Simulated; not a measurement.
# Electron–phonon scattering in Mg-Sc-Sc-Mg stack of (100) layers, part 2 of 3

Question: is the lattice of Mg-Sc-Sc-Mg stack of (100) layers stable, and if so, what are its coupling constant and resistivity?

DFT PBEsol, scalar-relativistic, plane waves, PAW; PAW set soft_1.

So far: Set-up; Relaxation; Relaxing tightly for phonons.

### Step 4. Phonons: q 2×2×1, k 6×6×1

Before any scattering is computed, the phonons show whether the structure is a minimum.

File input.yaml:

```yaml
crystal:
  lattice:
    - [3.1867580961, 0.0, 0.0]
    - [0.0, 3.1867580961, 0.0]
    - [0.0, 0.0, 37.7304621109]
  atoms:
    - { symbol: Mg, position: [0.0, 0.0, 0.1500216829] }
    - { symbol: Sc, position: [0.5, 0.5, 0.2086648112] }
    - { symbol: Sc, position: [0.0, 0.0, 0.2674817557] }
    - { symbol: Mg, position: [0.5, 0.5, 0.326124884] }
  periodic: [true, true, false]
kpoints:
  mp_grid: { grid: [6, 6, 1] }
hamiltonian:
  xc: pbesol
  pseudopotentials: { kind: paw, paw: { folder: soft_1 }, xc_functional: pbe }
scf:
  occupations: { method: methfessel_paxton, width: 0.2 }
output:
  eigenvalues: true
phonons:
  method: dfpt
  qmesh: [2, 2, 1]
  temperatures: { t_max: 1000, t_step: 50 }
  qpath:
    path: [[0.0, 0.0, 0.0], [0.0, 0.5, 0.0], [0.5, 0.5, 0.0], [0.0, 0.0, 0.0]]
    npoints: 10
```

On the command line:

```sh
> dft run input.yaml --threads 4 --pin off --max-ram 12288MiB --backend cpu --events-out ev --progress --plain --runs-dir out
```

Numbers of over 12 decimals in the logs are rounded to 6 here.

What it wrote:

```text
Warning: crystal.symmetry: narrowed to the stabiliser of the run's FFT grids — unitary ops 16 → 8. A phonons.method: dfpt run fills in the rows of the dynamical matrix that it does not solve by its symmetry operations, which is exact only for operations that map its FFT grids onto themselves: filled in by any other, the frequencies could depend on the order in which like atoms are typed, or, by more than the grids' own error, on where the crystal sits among the grids' points. Excluded: 8 operations. The run can therefore solve more perturbations, solve them on more k-points, or both, and cost more. [rest of the remark cut]
[...]
Crystal: 4 atoms, lattice volume = 383.169 Å³
Basis set: ecut = 420 eV, 7527 PW (Γ), exchange–correlation on 48×48×512 points (8 copies of the dense FFT grid, shifted against one another)
Bands: 26, of which v1, the nominal top of the filled ones, is band 21 counted from 1 (20 counted from 0)
Symmetry: 16 space group operations
k-points: 10 of 36 (irreducible under 8 space group operations)
[...]
SCF iter   1: F=—  HF=-8049.233220 eV  |F-HF|=—  |Δ(HF+E_count)|=         —  Δρ=2.00e-2  dr2=3.11e1  ethr=3.10e-3  ⟨swp⟩=9.8  Hψ=1608  notcnv=0
[...]
SCF iter   2: F=—  HF=-8048.918096 eV  |F-HF|=—  |Δ(HF+E_count)|=   3.15e-1  S|Δr|=    0.00e0  Δρ=2.85e-2  dr2=9.71e1  ethr=3.10e-3  ⟨swp⟩=9.0  Hψ=2704  notcnv=0  recentre
automatic band count: the SCF goes on with 31 bands, as 26 were too few: they end inside the smearing window of the response
SCF iter   3: F=—  HF=-8046.681745 eV  |F-HF|=—  |Δ(HF+E_count)|=    2.24e0  S|Δr|=    0.00e0  Δρ=1.14e-2  dr2=9.28e0  ethr=3.10e-3  ⟨swp⟩=5.3  Hψ=845  notcnv=0  defer=16
[...]
SCF iter  15: F=-8046.043365 eV  HF=-8046.043365 eV  |F-HF|=4.24e-10  |Δ(HF+E_count)|=  9.66e-10  S|Δr|=    0.00e0  Δρ=3.01e-8  dr2=3.80e-12  ethr=1.00e-12  ⟨swp⟩=22.7  Hψ=2652  notcnv=0
SCF 1 converged in 15 iterations: F = -8046.043365 eV  dr2 = 3.80e-12
[...]
phonons: the bands overlap, so this run is a metal and interpolates without the dipole-dipole term. If the crystal is really an insulator or semiconductor, its LO-TO splitting is missing
NSCF: frozen V_eff on 10 k-points
[...]
DFPT response loops at q = (0, 0, 0) (fractional): preconditioner auto → none (partly filled bands, converged f_vac=0.707); β = 0.50; Broyden in place of MSR1
[...]
SCF converged after 15 iterations
Stability not checked: this state was not tested for a lower state beside it, because cold or Methfessel-Paxton smearing, or corrected tetrahedra, fill the levels in a way that the test cannot read (fill_not_monotonic; see scf.lower_state_search)
Free energy (F): -8046.043365 eV
[...]
Internal energy: -8046.041176 eV  (E = F + TS)
E sigma→0 (E₀):  -8046.042818 eV
Entropy (-TS):   -0.002189 eV (-0.547 meV/atom)
Fermi energy:    -3.153734 eV
[...]
--- Band table (eV; the first three rows and the last of 10) ---
  k-point 0: bands = [... 17 lower, -8.1011, -6.1642, -4.9894, -3.4292, -2.6784, -2.5901, -2.2381, -1.0471 (-1.0471°), ... 6 higher]
  k-point 1: bands = [... 17 lower, -7.7125, -5.7779, -4.5862, -3.2909, -2.5824, -2.4905, -2.0797, -1.3492 (-1.3492°), ... 6 higher]
  k-point 2: bands = [... 17 lower, -6.6149, -4.8603, -3.6463, -3.4461, -3.1284, -2.4646, -1.7519, -1.6447, ... 6 higher]
  k-point 9: bands = [... 17 lower, -4.4758, -3.5302, -3.5302, -2.6726, -2.6726, -1.5585, -1.5585, -1.2380, ... 6 higher]
  ° read free of the cell's end (the report's vacuum.weakly_bound_levels)
--- Phonons (Γ-DFPT): 8 representative perturbations + reference (Σ response iterations 42) ---
  ASR residual: 3.929e-5 → 0.000e0 eV/Å²; symmetrization residual: 1.854e-5 eV/Å²
  The last average, over the group as it would stand without the narrowing to the FFT grids, took up to 4.598e-6 eV/Å² of the zone centre's force constants
  ASR residual per site (eV/Å²): 3.41e-5 2.08e-5 1.23e-5 3.93e-5
  Γ frequencies (cm⁻¹): 0.00 0.00 0.00 101.23 101.23 128.68 155.34 155.34 193.10 200.50 200.50 232.17
--- Phonons (arbitrary-q DFPT): 3 irreducible q on the 2×2×1 mesh ---
  q = [0.0000, 0.0000, 0.0000] (star 1, of the zone-centre solve; hermiticity 7.72e-6, symmetrization 7.10e-13, taken by the last average 9.57e-7): -0.00 0.00 0.00 101.23 101.23 128.68 155.34 155.34 193.10 200.50 200.50 232.17
  q = [0.0000, -0.5000, 0.0000] (star 2, 12 solved perturbations on 16 of 36 k-point pairs; hermiticity 1.13e-6, symmetrization 3.22e-9, taken by the last average 6.83e-7): 108.14 108.14 128.69 128.69 129.00 129.00 163.20 163.20 228.39 228.39 234.98 234.98
  q = [-0.5000, -0.5000, 0.0000] (star 1, 8 solved perturbations in 104 linear systems a pass and spin channel, the states on 16 of 36 k-point pairs; hermiticity 1.78e-6, symmetrization 3.17e-9, taken by the last average 6.06e-7): 158.95 158.95 187.99 187.99 197.24 197.24 199.34 199.34 224.97 224.97 225.38 225.38
  sum rule: each row above includes the acoustic sum rule's correction from the zone centre's row sums; it moved no ω² by more than (0.66 cm⁻¹)²
  mesh force constants: q→R imaginary residual 8.70e-18; ASR residual 3.929e-5 → 0.000e0 eV/Å²; symmetrization residual 1.776e-15 eV/Å²
  interpolated dispersion: 31 rows × 12 modes
  density of states and harmonic sums: on the 20×20×1 q-mesh, interpolated from the force constants of a 2×2×1 supercell (no non-analytic term)
  largest difference from the sums on the solved wave vectors: F 1.44e-1 eV, S 2.08e-4 and C_V 6.40e-5 eV/K
  zero-point energy: 0.124761 eV/cell   skipped modes (ω ≤ 0): 3   left out of the sums: 6.25e-4 of the cell's modes: C_V's classical limit lies that fraction below 3 k_B per atom; for a crystal, a wire or a layer, F and S can be off by more, and a phonons.interpolated_qmesh denser along its periods is the remedy for the sampling
```

Run time: 2.6 min. Hardware: 4 threads of Arm Neoverse V2, shared host; peak memory 1.4 GiB; 9.9 min of CPU time.

The column dr2 measures how far the density is from self-consistency, as an energy; F and HF (Harris–Foulkes) agree once it is small.

Numbers from this step:

| Property | Result |
| --- | --- |
| zero point energy | 0.1248 eV/cell |
| share of imaginary modes in the plain interpolation between solved wavevectors | 0 |
| highest frequency, solved or plainly interpolated | 240.1 cm⁻¹ |

Solved on the 2×2×1 mesh alone; all other wavevectors are interpolated. The phonon branches at the labelled points (cm⁻¹):

```csv
point,branch 1,branch 2,branch 3,branch 4,branch 9,branch 10,branch 11,branch 12
Γ,0,0,0,101,193,200,200,232
halfway,56,78,101,109,192,197,218,229
X,108,108,129,129,228,228,235,235
halfway,142,142,165,165,223,223,227,227
M,159,159,188,188,225,225,225,225
halfway,109,117,142,157,191,209,212,217
Γ,0,0,0,101,193,200,200,232
```

Among the solved wavevectors the lowest mode, translations apart, is 101 cm⁻¹, so these are real on this k mesh.

### Step 5. Electron–phonon run: q 2×2×1, k 6×6×1, scattering 8×8×1

The cheapest meshes give a first estimate and the cost of a run.

Edit input.yaml of step 4 so:

```diff
@@ -27 +27,6 @@
     npoints: 10
+  electrical_resistivity:
+    mesh: [8, 8, 1]
+    temperatures: [20.0, 50.0, 77.0, 100.0, 150.0, 200.0, 300.0, 400.0, 600.0, 800.0]
+  superconductivity: { mesh: [8, 8, 1], eliashberg_equations: false }
+  electron_occupations: "off"
```

What it wrote:

```text
[...]
Crystal: 4 atoms, lattice volume = 383.169 Å³
Basis set: ecut = 420 eV, 7527 PW (Γ), exchange–correlation on 48×48×512 points (8 copies of the dense FFT grid, shifted against one another)
Bands: 26, of which v1, the nominal top of the filled ones, is band 21 counted from 1 (20 counted from 0)
Symmetry: 16 space group operations
k-points: 10 of 36 (irreducible under 8 space group operations)
[...]
SCF iter   1: F=—  HF=-8049.233220 eV  |F-HF|=—  |Δ(HF+E_count)|=         —  Δρ=2.00e-2  dr2=3.11e1  ethr=3.10e-3  ⟨swp⟩=9.8  Hψ=1608  notcnv=0
[...]
SCF iter  15: F=-8046.043365 eV  HF=-8046.043365 eV  |F-HF|=4.24e-10  |Δ(HF+E_count)|=  9.66e-10  S|Δr|=    0.00e0  Δρ=3.01e-8  dr2=3.80e-12  ethr=1.00e-12  ⟨swp⟩=22.7  Hψ=2652  notcnv=0
SCF 1 converged in 15 iterations: F = -8046.043365 eV  dr2 = 3.80e-12
[...]
Bands: 31, of which v1, the nominal top of the filled ones, is band 21 counted from 1 (20 counted from 0)
k-points: 10 of 36
SCF iter   1: F=—  HF=-8049.231906 eV  |F-HF|=—  |Δ(HF+E_count)|=         —  Δρ=1.99e-2  dr2=3.10e1  ethr=3.10e-3  ⟨swp⟩=12.4  Hψ=2113  notcnv=0
[...]
SCF iter  15: F=-8046.043365 eV  HF=-8046.043365 eV  |F-HF|=3.63e-10  |Δ(HF+E_count)|=   3.03e-9  S|Δr|=    0.00e0  Δρ=2.64e-8  dr2=1.53e-12  ethr=1.00e-12  ⟨swp⟩=3.3  Hψ=647  notcnv=0
SCF 2 converged in 15 iterations: F = -8046.043365 eV  dr2 = 1.53e-12
[...]
SCF converged after 15 iterations
[...]
Free energy (F): -8046.043365 eV
[...]
Internal energy: -8046.041176 eV  (E = F + TS)
E sigma→0 (E₀):  -8046.042818 eV
Entropy (-TS):   -0.002189 eV (-0.547 meV/atom)
Fermi energy:    -3.153734 eV
[...]
--- Band table (eV; the first three rows and the last of 10) ---
  k-point 0: bands = [... 17 lower, -8.1011, -6.1642, -4.9894, -3.4292, -2.6784, -2.5901, -2.2381, -1.0471 (-1.0471°), ... 6 higher]
  k-point 1: bands = [... 17 lower, -7.7125, -5.7779, -4.5862, -3.2909, -2.5824, -2.4905, -2.0797, -1.3492 (-1.3492°), ... 6 higher]
  k-point 2: bands = [... 17 lower, -6.6149, -4.8603, -3.6463, -3.4461, -3.1284, -2.4646, -1.7519, -1.6447, ... 6 higher]
  k-point 9: bands = [... 17 lower, -4.4758, -3.5302, -3.5302, -2.6726, -2.6726, -1.5585, -1.5585, -1.2380, ... 6 higher]
  ° read free of the cell's end (the report's vacuum.weakly_bound_levels)
[...]
ASR residual: 2.591e-5 → 0.000e0 eV/Å²; symmetrization residual: 1.895e-7 eV/Å²
[...]
ASR residual per site (eV/Å²): 1.80e-5 2.53e-5 2.59e-5 1.81e-5
[...]
--- Phonons (arbitrary-q DFPT): 3 irreducible q on the 2×2×1 mesh ---
[...]
interpolated dispersion: 31 rows × 12 modes
[...]
--- Electrical resistivity: potentials and phonons of a 2×2×1 supercell ---
  scattering by harmonic phonons alone, with no dipole-dipole term; scattering by other electrons, impurities, surfaces and spin disorder is left out, and so is spin–orbit coupling
  the resistivity is that of a variational response, whose dependence on the energy is improved iteratively
  tensors lie in the sheet's plane, the Hall coefficient along its normal; that, the resistivity and the plasma energy are of the whole cell, vacuum included; the cell is 37.730 Å high
  at the Fermi level of each mesh (of a tensor half of its trace):
           mesh   spin    states/(eV spin)  plasma energy (eV)         λ      λ_tr    ħω_log (meV)
          8×8×1                     2.4885              2.3890    0.4504    0.4467          18.249
          4×4×1                     1.4592              1.0133    0.2297    0.2133          17.991
  resistivity on the deck's mesh, µΩ·cm:
     T (K)       trace/2  mesh converged            xx            yy            zz    lowest order   relaxation time
     20.00     1.3451e-1              no     1.3451e-1     1.3451e-1      0.0000e0       2.9846e-1         1.5990e-1
     50.00      3.6068e0              no      3.6068e0      3.6068e0      0.0000e0        4.7991e0          3.3974e0
     77.00      1.1347e1              no      1.1347e1      1.1347e1      0.0000e0        1.3031e1          1.0676e1
    100.00      1.9465e1              no      1.9465e1      1.9465e1      0.0000e0        2.1119e1          1.8501e1
    150.00      3.7538e1              no      3.7538e1      3.7538e1      0.0000e0        3.9018e1          3.6191e1
    200.00      5.5062e1              no      5.5062e1      5.5062e1      0.0000e0        5.6722e1          5.3397e1
    300.00      8.9457e1              no      8.9457e1      8.9457e1      0.0000e0        9.2289e1          8.7073e1
    400.00      1.2396e2              no      1.2396e2      1.2396e2      0.0000e0        1.2874e2          1.2072e2
    600.00      1.9386e2              no      1.9386e2      1.9386e2      0.0000e0        2.0466e2          1.8851e2
    800.00      2.6454e2              no      2.6454e2      2.6454e2      0.0000e0        2.8422e2          2.5686e2
  sheet resistance at 20 K: 0.3565 Ω
  mean free path at 20 K (of a tensor half of its trace): 3810 nm by what each carries, 2429 by the Fermi surface alone
  Hall coefficient in a weak field at 20 K (along the normal): 7.359e-11 m³/C (how far it moves between the two finest meshes is not known); by each state's relaxation time: -4.879e-10 m³/C; by a constant relaxation time: -4.288e-10 m³/C
  sheet resistance at 50 K: 9.559 Ω
[...]
sheet resistance at 77 K: 30.07 Ω
[...]
sheet resistance at 100 K: 51.59 Ω
[...]
sheet resistance at 150 K: 99.49 Ω
[...]
sheet resistance at 200 K: 145.9 Ω
[...]
sheet resistance at 300 K: 237.1 Ω
[...]
sheet resistance at 400 K: 328.5 Ω
[...]
sheet resistance at 600 K: 513.8 Ω
[...]
sheet resistance at 800 K: 701.1 Ω
[...]
the resistivity times a path that all electrons share, by the Fermi surface of the deck's mesh alone (half of the trace): 3.268e-15 Ω·m²
  not converged in the mesh (λ; λ_tr; the resistivity at 20 K by 26.30 %; the resistivity at 50 K by 119.13 %; the resistivity at 77 K by 141.56 %; the resistivity at 100 K by 149.10 %; the resistivity at 150 K by 156.64 %; the resistivity at 200 K by 160.15 %; the resistivity at 300 K by 163.61 %; the resistivity at 400 K by 165.99 %; the resistivity at 600 K by 171.28 %; the resistivity at 800 K by 176.51 %): betwe [...]
  vibrations of 4 cells: unjudged by the run; compare a larger repeat
  the changes of the potential over all sites missed a rigid shift's by 0.90 % (the site terms' by 0.00 %)
  between the force constants' wavevectors the phonons are obtained by Fourier interpolation alone: phonons.electron_occupations is off
--- Superconductivity: potentials and phonons of a 2×2×1 supercell ---
  pairing by harmonic phonons, in the closed forms alone; spin fluctuations are left out, and so is spin–orbit coupling
           mesh         λ    ħω_log (meV)  μ* declared at (meV)
          8×8×1    0.4504          18.249               20.726
          4×4×1    0.2297          17.991               19.984
  λ by the species' shares of the modes' patterns: Mg 0.1986, Sc 0.2518
  transition temperature on the deck's mesh (K), isotropic and anisotropic, restricted to the Fermi surface (FSR) and over the full bandwidth (FBW), and the last with the density of states resolved in a narrower window:
        μ*   McMillan   Allen–Dynes      iso. FSR      iso. FBW    aniso. FSR    aniso. FBW  narrow window
      0.08      2.315         2.361             -             -             -             -              -
      0.10      1.641         1.671             -             -             -             -              -
      0.12      1.097         1.115             -             -             -             -              -
      0.13      0.872         0.886             -             -             -             -              -
      0.14      0.679         0.690             -             -             -             -              -
      0.16      0.381         0.386             -             -             -             -              -
      0.20      0.076         0.077             -             -             -             -              -
  not judged without the Eliashberg equations: between neighbouring meshes, the two finest first, λ moves by 49.00 %
  vibrations of 4 cells: unjudged by the run; compare a larger repeat
[...]
```

The job ended after 2.7 min (4 threads; peak memory 2.6 GiB; 10 min of CPU time).

This step gave:

```
cell height                          : 37.73 Å
sheet resistance 300K                : 237.1 Ω/square, mean in the plane
resistivity at 300 K                 : 89.46 μΩ cm, mean of the axes, of the whole cell with its vacuum
coupling constant λ                  : 0.4504
density of states at the Fermi level : 2.489 states/eV a spin and cell
log mean phonon energy ħω_log        : 18.25 meV
transport coupling constant λ_tr     : 0.4467, 0.4467, 0 (xx, yy, zz)
Drude plasma energy                  : 2.389, 2.389, 0 eV (xx, yy, zz), of the whole cell with its vacuum
second-moment phonon energy ħω₂      : 20.73 meV
```

Of the whole cell with its vacuum, so only the sheet resistance is a property of the layer; the means are those of the plane. Resistivity, by row:

```csv
T (K),ρ_xx (μΩ cm),ρ_yy,ρ_zz,"ρ by Ziman's lowest order, mean","ρ by relaxation times, mean",within 2 % of the coarser mesh
20,0.1345,0.1345,-,0.2985,0.1599,no
50,3.607,3.607,-,4.799,3.397,no
77,11.35,11.35,-,13.03,10.68,no
100,19.46,19.46,-,21.12,18.5,no
150,37.54,37.54,-,39.02,36.19,no
200,55.06,55.06,-,56.72,53.4,no
300,89.46,89.46,-,92.29,87.07,no
400,124,124,-,128.7,120.7,no
600,193.9,193.9,-,204.7,188.5,no
800,264.5,264.5,-,284.2,256.9,no
```

By its own test the run is not converged in the mesh. λ = 0.450 and 237 Ω per square at 300 K. The run's own test puts 164 % between its two finest meshes on the component of the resistivity at 300 K that moves most, so it is not converged. By the run's own test λ moves by 49 % between its two finest scattering meshes.

### Step 6. Electron–phonon run: q 2×2×1, k 8×8×1, scattering 12×12×1

The next rung changes the k mesh of the density and its response; the scattering mesh, which samples the Fermi surface.

Edit input.yaml of step 5 so:

```diff
@@ -12,3 +12,3 @@
 kpoints:
-  mp_grid: { grid: [6, 6, 1] }
+  mp_grid: { grid: [8, 8, 1] }
 hamiltonian:
@@ -28,5 +28,4 @@
   electrical_resistivity:
-    mesh: [8, 8, 1]
+    mesh: [12, 12, 1]
     temperatures: [20.0, 50.0, 77.0, 100.0, 150.0, 200.0, 300.0, 400.0, 600.0, 800.0]
-  superconductivity: { mesh: [8, 8, 1], eliashberg_equations: false }
-  electron_occupations: "off"
+  superconductivity: { mesh: [12, 12, 1] }
```

What it wrote:

```text
[...]
Crystal: 4 atoms, lattice volume = 383.169 Å³
Basis set: ecut = 420 eV, 7527 PW (Γ), exchange–correlation on 48×48×512 points (8 copies of the dense FFT grid, shifted against one another)
Bands: 26, of which v1, the nominal top of the filled ones, is band 21 counted from 1 (20 counted from 0)
Symmetry: 16 space group operations
k-points: 15 of 64 (irreducible under 8 space group operations)
[...]
gaps at the Fermi level over the full bandwidth under μ* = 0.1, 0.323 K: 0.100 to 0.260 meV
[...]
not converged in the mesh (the transition temperature): between neighbouring meshes, the two finest first, λ moves by 1.81 % and 43.68 % and the anisotropic transition temperature over the full bandwidth at μ* = 0.13 by 11.78 % and (not known); converged means that the two finest part by at most 2.00 % and 5.00 %
  vibrations of 4 cells: unjudged by the run; compare a larger repeat
[...]
[key lines of the parts left out:]
SCF converged after 15 iterations
Free energy (F): -8046.048814 eV
Fermi energy:    -3.199991 eV
```

Wall time 3.8 min (4 threads); peak memory 3.1 GiB.

This step gave:

```
zero point energy                                 : 0.1242 eV/cell
highest frequency, solved or plainly interpolated : 234.4 cm⁻¹
sheet resistance 300K                             : 316.8 Ω/square, mean in the plane
resistivity at 300 K                              : 119.5 μΩ cm, mean of the axes, of the whole cell with its vacuum
coupling constant λ                               : 0.4252
density of states at the Fermi level              : 2.306 states/eV a spin and cell
log mean phonon energy ħω_log                     : 18.67 meV
transport coupling constant λ_tr                  : 0.4274, 0.4274, 0 (xx, yy, zz)
Drude plasma energy                               : 1.971, 1.971, 0 eV (xx, yy, zz), of the whole cell with its vacuum
second-moment phonon energy ħω₂                   : 20.88 meV
```

By its own test the run is not converged in the mesh. λ = 0.425 and 317 Ω per square at 300 K, against 0.450 and 237 in the run with q 2×2×1, k 6×6×1, scattering 8×8×1 (-5.6 % and +33.6 %).

(Part 2 of 3 ends here.)

[Logs are printed without paths, hosts, clocks, repeated set-up lines and the standing remarks that a program may print on its own settings, such as how far it seeks lower states.]

[Hosts, paths, dates, database ids (printed as entryN), source tags and the programs' standing remarks are cut or masked in the printed files.]
